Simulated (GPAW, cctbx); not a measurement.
## ZnSiAs2: deformation density and structure factors from DFT

Aim: compute the bonding part of the density of ZnSiAs2, find which reflections carry it, and see how it biases an ordinary refinement.

The structure was built from the chalcopyrite structure type, with a starting volume within about 10 % of a database entry's, and then relaxed; it need not be the stable form. All numbers below are calculated.

### 1. Relax the structure

The density hangs on the geometry, so cell and atoms are relaxed first, with the symmetry held. The cutoff is set higher than for the density because stress converges slowly with plane waves.

Settings: GPAW 26.7.0, PBE, 570 eV, 3×3×3 k-points, Fermi–Dirac width 0.05 eV, BFGS to 0.03 eV/Å.

```text
cell
1.0
     5.368590209    0.000000000    0.000000000
     0.000000000    5.368590209    0.000000000
    -2.684295105   -2.684295105    5.288061356
As Zn Si
4 2 2
Direct
0.625000000 0.130000000 0.750000000
0.125000000 0.620000000 0.750000000
0.380000000 0.375000000 0.250000000
0.870000000 0.875000000 0.250000000
0.000000000 0.000000000 0.000000000
0.250000000 0.750000000 0.500000000
0.500000000 0.500000000 0.000000000
0.750000000 0.250000000 0.500000000
```

```console
$ OMP_NUM_THREADS=1 mpirun -n 4 gpaw python run.py > gpaw.log
```

```text
BFGS:    0      -32.292265        1.795939
BFGS:    1      -32.427051        1.669798
BFGS:    2      -33.010753        0.986759
BFGS:    3      -33.291406        0.390478
...
BFGS:   11      -33.345053        0.035404
BFGS:   12      -33.345526        0.037645
BFGS:   13      -33.346006        0.026304
cell  5.6711 5.6711 6.8221  114.56 114.56 90.00
volume 177.503 A^3, largest force 0.003 eV/A, largest stress 0.19 GPa
```

The cell moved far, while the k-mesh and basis were chosen for the start, so the final shape may be somewhat biased.

After 13 steps the volume has changed by +16.5 % and the energy by -1.054 eV; the largest stress left is 0.19 GPa. It took 1e+02 s on 4 cores of Arm Neoverse V2 (shared host), peak memory 1.1 GiB.

Relaxed structure: I-42d (no. 122), a = 5.6711 Å, b = 5.6711 Å, c = 11.0382 Å, α = 90.00°, β = 90.00°, γ = 90.00°.

```
atom  mult.       x    y    z
 As1      8  0.7374  1/4  1/8
 Zn1      4       0  1/2  1/4
 Si1      4     1/2    0  1/4
```

### 2. Density and charge transfer

X-rays see the whole electron density, so the PAW density is rebuilt with its core regions. Subtracting spherical free atoms from the same code cancels the cores and leaves the deformation density Δρ, the part due to bonding.

Settings: PBE, 450 eV, 4×4×4 k-points, Fermi–Dirac width 0.05 eV; primitive cell of 8 atoms.

```console
$ OMP_NUM_THREADS=1 mpirun -n 4 gpaw python run.py > gpaw.log
```

```text
|iter:   1|       0s |  -33.859109 | +0.44 |       |
|iter:   2|       1s |  -33.788057 | -1.81 | -1.09 |
|iter:   3|       2s |  -33.387806 | -1.56 | -1.13 |
...
|iter:   8|       9s |  -33.372620c| -5.88 | -3.69 |
|iter:   9|      11s |  -33.372621c| -7.11 | -4.19c|
|iter:  10|      12s |  -33.372621c| -7.65c| -4.89c|
```

```text
gpts.py:43: UserWarning: Initial realspace grid (28,28,35) inconsistent with symmetries.
gpts.py:43: UserWarning: Initial realspace grid (28,28,35) inconsistent with symmetries.
gpts.py:43: UserWarning: Initial realspace grid (28,28,35) inconsistent with symmetries.
gpts.py:43: UserWarning: Initial realspace grid (28,28,35) inconsistent with symmetries.
gpts.py:70: UserWarning: Using symmetrized grid: (35,35,35).
gpts.py:70: UserWarning: Using symmetrized grid: (35,35,35).
gpts.py:70: UserWarning: Using symmetrized grid: (35,35,35).
gpts.py:70: UserWarning: Using symmetrized grid: (35,35,35).
grid (70, 70, 70)  electrons 220.000  moved by bonding 1.871 e
deformation density beyond 0.5 A of the nuclei: max 0.165, min -0.096 e/A^3
atom        x       y       z   Voronoi charge  moment
As1    0.8624  0.3750  0.2500     -0.134       0.00
As2    0.3876  0.8750  0.2500     -0.134       0.00
As3    0.1250  0.1376  0.7500     -0.134       0.00
As4    0.6250  0.6124  0.7500     -0.134       0.00
Zn5    0.2500  0.7500  0.5000      0.182       0.00
Zn6    0.0000  0.0000  0.0000      0.182       0.00
Si7    0.7500  0.2500  0.5000      0.085       0.00
Si8    0.5000  0.5000  0.0000      0.085       0.00
mean inner potential of superposed free atoms 14.178 V
total magnetic moment 0.000 muB
```

Deformation density in a plane through the shortest contact of the As atom at the origin, in 0.01 e/Å³ (clipped at ±99); x from -1.6 to 4.0 Å, y from 2.4 down to -2.4 Å:

```text
  5   .   .   .  -9  -5  -3  -2  -1  -1  -1  -1  -1  -1  -1  -1
  6   .   .  -3  -6  -4  -2  -2  -1  -1  -1  -1  -1  -1  -1  -1
  1  -4   1   7   5   2  -1  -1  -1  -2  -2  -2  -1  -1  -1  -1
 -1   0   8  16  13   5   0   0  -1  -3  -4  -3  -1  -1  -1  -1
 -1   1   6  10   5  -2  -1   3   2  -4  -9  -6  -2  -1  -1  -1
 -2  -2  -2  -4   .  -5  -2  10  10   0  -5   .  -5  -5  -3  -2
 -2  -3  -4  -2   .   .  -2  14  15   4   .   .  -6  -8  -5  -2
 -1  -1   0   0   .  -3  -2   8   8  -1  -4   .  -3  -4  -3  -2
 -1   0   2   3   0  -4  -3   1   1  -2   0   8  11   6   1   0
 -1   0   1   1   0  -2  -3  -2  -1   0   6  14  15   8   2   1
 -1  -1   0   0  -1  -1  -2  -1  -1   0   3   6   2  -2  -1   4
 -1  -1  -1  -1  -1  -1  -1  -1  -1  -1  -1  -4   .   .  -2   8
 -1  -1  -1  -1  -1  -1  -1  -1  -1  -1  -1  -3   .   .  -2   8
```

Atoms in or within 0.15 Å of the plane: As (0.0, 0.0), As (3.2, -2.3), Si (2.4, 0.0), Si (-0.9, 2.2) Å. Dots mark points within about 0.45 Å of a nucleus; large values next to them are atomic features.

As gains most (-0.13 e) and Zn loses most (+0.18 e), as electronegativity suggests. Such charges fall far short of formal ones, since overlapping free atoms already put density on their neighbours. Along the shortest contact from the As atom at the map's origin, As–Si at 2.39 Å, Δρ is +0.16 e/Å³ at the midpoint: a bond charge, the mark of covalency. At the midpoints of other shortest contacts it is +0.10 (As–Zn, 2.48 Å) e/Å³. Point values carry grid noise of about 0.01 e/Å³. The run needed 10 iterations, 20 s.

### 3. From the density to structure factors

The Fourier components of Δρ, added to those of the free atoms, give the static X-ray structure factors; the Mott–Bethe relation turns them into the Fourier components V of the potential that fast electrons feel.

```text
static structure factors of the conventional cell: F in electrons, V (Mott-Bethe) in volts
   h  k  l      d  |F| table  |F| free   |F| DFT   change   |V| free  |V| DFT  change %
   1  0  1  5.0443    35.081    35.083    34.857   -0.226     0.077    0.003    -96.4
   1  1  2  3.2442   267.883   268.060   269.187    1.127     6.611    6.463     -2.2
   1  0  3  3.0867    51.736    51.602    51.531   -0.071     0.499    0.508      1.8
   2  0  0  2.8356    74.885    75.127    75.884    0.757     1.166    1.087     -6.7
   0  0  4  2.7596    75.763    76.033    76.682    0.649     1.177    1.113     -5.4
   2  0  2  2.5221     1.307     1.308     1.262   -0.046     0.027    0.031     13.9
   2  1  1  2.4718    52.095    51.845    51.589   -0.256     0.615    0.629      2.4
   2  1  3  2.0882    35.014    34.690    34.429   -0.262     0.364    0.377      3.7
   1  0  5  2.0573    46.728    46.354    46.031   -0.323     0.509    0.526      3.5
   2  2  0  2.0050   318.395   317.710   316.847   -0.863     6.177    6.222      0.7
   2  0  4  1.9776   317.976   317.254   316.427   -0.827     6.115    6.157      0.7
   3  0  1  1.8632    59.707    59.283    59.101   -0.182     0.759    0.767      1.1
   3  1  0  1.7934     2.322     2.318     2.284   -0.034     0.040    0.041      3.6
   3  1  2  1.7056   215.419   214.761   213.637   -1.124     3.729    3.772      1.1
```

The largest X-ray change is +1.13 e on 112, 0.4 % of |F|. For electrons V goes as (Z − F)/g², so a change of F counts against Z − F, which is small at low angle and wherever the atoms' terms cancel: |V| of 200 moves by -6.7 % (1.17 to 1.09 V) against +1.0 % in |F|. The last three rows still change by up to 1.12 e; the table stops while the angles are still low. The tabulated Hartree–Fock atoms differ from the free DFT atoms by up to 0.72 e, so the choice of reference atom matters too.

### 4. Which functional?

The same geometry is run with other functionals, to see whether the bonding signal is larger than the spread between approximations. Free atoms are LDA for LDA and PBE otherwise. Any other changed setting is in the row's label.

| run | ΔF 112 (e) | ΔF 220 (e) | ΔF 204 (e) | q(As) (e) | moved (e) | time |
| --- | --- | --- | --- | --- | --- | --- |
| PBE | +1.127 | -0.863 | -0.827 | -0.134 | 1.871 | 20 s |
| LDA | +1.038 | -0.842 | -0.805 | -0.128 | 1.796 | 18 s |
| RPBE | +1.165 | -0.900 | -0.865 | -0.139 | 1.945 | 22 s |

At the base's settings ΔF(112) spans +1.038 to +1.165 e, a spread of 11 % of the PBE value; over the three listed reflections the spread is at most 11 %, so sign and size hold across the functionals. Times are from shared hosts.

### 5. Refining ordinary atoms against data with bonding

Routine crystallography fits spherical atoms. To see the bias, intensities are simulated from tabulated atoms plus the DFT change ΔF, so that bonding alone can misfit (7860 reflections of the full sphere, merged to the counts below, to 0.45 Å, 1.5 % proportional noise plus counting noise, assumed isotropic U as listed, Δρ smeared by the mean U) and refined with cctbx over different ranges.

| range | data | R1 | GooF | U As1 (true 0.0085) | U Zn1 (true 0.0088) | U Si1 (true 0.0113) | largest shift (Å) | Δρ max, min (e/Å³) |
| --- | --- | --- | --- | --- | --- | --- | --- | --- |
| all data | 1029 | 0.0075 | 0.97 | 0.0085 | 0.0088 | 0.0113 | 0.0000 | 0.21, -0.19 |
| low resolution, d > 0.84 | 159 | 0.0049 | 1.05 | 0.0085 | 0.0087 | 0.0113 | 0.0000 | 0.10, -0.12 |
| high order, d < 0.75 | 806 | 0.0094 | 0.95 | 0.0085 | 0.0088 | 0.0113 | 0.0001 | 0.15, -0.17 |
| occupancies free, d > 0.7 | 271 | 0.0052 | 1.05 | 0.0085 | 0.0087 | 0.0111 | 0.0002 | 0.14, -0.19 |

With all data GooF is 0.97, so at this noise the bonding hardly shows; the top residual peak, near noise level, lies 1.27 Å from As and 1.74 Å from Zn. No U is off by more than 3 s.u. at low resolution. With As1 held at 1 and the scale free, the other occupancies refine to Zn1 0.999(0.002) and Si1 0.997(0.004), within three s.u. of full.

### 6. Answer

Bonding moves 1.87 e in the primitive cell of ZnSiAs2 and changes the structure factors of the conventional cell in the table above by at most 1.13 e (112, 0.4 %), and among reflections above 2 % of the strongest by up to 1.0 % (200). The shortest bond, As–Si, has Δρ = +0.16 e/Å³ at its midpoint, a covalent bond charge. At the base's settings ΔF(112) spans +1.038 to +1.165 e, a spread of 11 % of the PBE value; over the three listed reflections the spread is at most 11 %, so sign and size hold across the functionals. With all data GooF is 0.97, so at this noise the bonding hardly shows. Limits: static density, frozen cores, no spin–orbit coupling.

[Outputs are excerpts: Python notices, other lines and further rows are left out; steps that failed or that the build refused (PBEsol, TPSS) are not shown.]

[Logs are printed without paths, hosts, clocks, repeated set-up lines and the standing remarks that a program may print on its own settings, such as how far it seeks lower states.]
